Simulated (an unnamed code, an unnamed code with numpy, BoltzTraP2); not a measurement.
# Sr2SO (invented, alpha-NaFeO2 type): Seebeck coefficient, 600 K against p-type doping, fitted and tested on a withheld row

System: Sr2SO (invented, alpha-NaFeO2 type), 1 O, 1 S and 2 Sr in the cell, space group R-3m. Cell as run: a = 6.951, b = 6.951, c = 6.951 Å, angles 33.1, 33.1, 33.1°, 4 atoms. From the study “Carriers in Sr2SO (invented, alpha-NaFeO2 type)”.

Method: DFT PBE, scalar-relativistic, plane waves, PAW (unnamed code). Settings shared by all rows: cutoff 420 eV. Semilocal functionals usually give gaps that are too small, and light masses that are too light along with them. Spin–orbit coupling is left out, which can shift and split bands of the heavier elements. The structure was built on a prototype and is not known to exist; its stability against other structures was not tested.

Boltzmann transport in rigid bands with a constant relaxation time, without phonon drag. Mean of the diagonal.

Results; the value marked ? is withheld:

```csv
p-type doping (cm⁻³),"Seebeck coefficient, 600 K (μV/K)"
1.000e17,870.5
1.000e18,672.1
3.000e18,577.6
1.000e19,474.1
3.000e19,?
1.000e20,280.0
3.000e20,194.0
1.000e21,114.4
```

Choose a law, fit it, and give the withheld Seebeck coefficient, 600 K (p-type doping = 3.000e19 cm⁻³).

**Law.** For a non-degenerate semiconductor the Seebeck coefficient moves by (k/e) ln 10 = 198 μV/K for each decade of carriers, a straight line in log10 n. Only rows with |S| over 200 μV/K (a picked bound, near the onset of degeneracy) and past any maximum of |S| are used. In symbols, S = c0 + c1 log10 n, with Seebeck coefficient, 600 K in μV/K.

**Fit.** Least squares on 5 rows: the means are 18.4954 for log10 n and 574.86 for the value; the sums about the means are Sxx = 5.00042 and Sxy = -984.813. So c1 = Sxy/Sxx = -196.946 and c0 = 574.86 − c1 × 18.4954 = 4217.45.

```csv
p-type doping (cm⁻³),log10 n,computed,fit,computed − fit
1.000e17,17,870.5,869.37,1.13
1.000e18,18,672.1,672.42,-0.32
3.000e18,18.477,577.6,578.48,-0.88
1.000e19,19,474.1,475.48,-1.38
1.000e20,20,280.0,278.53,1.47
```

The slope is -197 μV/K a decade, 99 % of the non-degenerate 198.

**Prediction.** At p-type doping = 3.000e19 cm⁻³, log10 n = 19.477, so the law predicts 381.53 μV/K. The computed value is 380.4 μV/K, 1.13 below the prediction (0.3 % of it). The row lies between fitted rows, so this is an interpolation. The miss is about equal to the rms residual of the fit, 1.11.

Measured cost of this study's runs, whether or not they are used above (unnamed code, PBE, Sr2SO, 4 atoms, cutoff 420 eV), all on 2 threads of Arm Neoverse V2, shared host:

| run | k-mesh | dense mesh | runs | wall time |
| --- | --- | --- | --- | --- |
| SCF | 6×6×6 | – | 1 | 1.4 s |
| cell relaxation | 6×6×6 | – | 1 | 6.1 s |
| cell relaxation | 9×9×9 | – | 2 | 7.8 to 18 s each |
| SCF | 9×9×9 | – | 1 | 3.4 s |
| SCF, dense-mesh levels and bands, from a saved state | 9×9×9 | 18×18×18 | 1 | 22 s |
| SCF and states at listed k-points, from a saved state | 9×9×9 | – | 1 | 9 s |

[Launcher and loader lines and one remark on files are left out of these logs.]

[Logs are printed without paths, hosts, clocks, repeated set-up lines and the standing remarks that a program may print on its own settings, such as how far it seeks lower states.]

[Hosts, paths, dates, database ids (printed as entryN), source tags and the programs' standing remarks are cut or masked in the printed files.]
